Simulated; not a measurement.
Records of electronic-structure calculations.

### CrCl3 bilayer (AA) in a perpendicular field

The cell holds 16 atoms: 12 Cl and 4 Cr. Cell: a = 5.897 Å, b = 5.897 Å, c = 26.341 Å, α = 90.0°, β = 90.0°, γ = 120.0°. Regions: layer 1: CrCl3, 8 atoms (6 Cl and 2 Cr); layer 2: CrCl3, 8 atoms (6 Cl and 2 Cr). Vacuum lies along c.

* method: plane-wave DFT, PBEsol+U-D3(BJ), built-in PAW (and 1 further level or step)
* program: unnamed code
* settings of one run: cutoff 420 eV, 12×12×1 k-mesh, Fermi-Dirac occupations, smearing width 0.02585 eV, collinear spin, 2 layers, stack CrCl3 bilayer (AA), PAW set soft 2, Hubbard terms Cr d U_eff 3 eV, starting moments on Cl and Cr, summing to 0 μB
* cost: 9 runs, 28 min in all on 4 threads of Intel Xeon Platinum 8488C (Sapphire Rapids), shared host (the runs of this entry)
* notes: The run is spin-polarised, with a total moment of 0.00 μB a cell (absolute 13.90). The program’s warnings: dispersion switch in reach and xc potential rough in thin density. Semilocal functionals give gaps that are too small, and excitons are not included.
* gap without field: 2.38 eV
* ionisation energy, upper face: 7.35 eV
* electron affinity, upper face: 4.97 eV
* equivalent conductor thickness, atoms held: 8.14 Å

The induced dipole equals that of a perfect conductor 8.14 Å thick, while the outer atoms lie 8.34 Å apart; an out-of-plane ε follows only once a thickness t is chosen, by 1 − 1/ε = 8.14 Å / t. The gap goes from 2.38 eV to 1.99 eV at -0.25 V/Å.

[Hosts, paths, dates, database ids (printed as entryN), source tags and the programs' standing remarks are cut or masked in the printed files.]

[Maps of the electrostatic potential energy from the program leave out the sawtooth potential of an applied field or a dipole correction, so their vacuum need not be flat; planar profiles and work functions include it.]
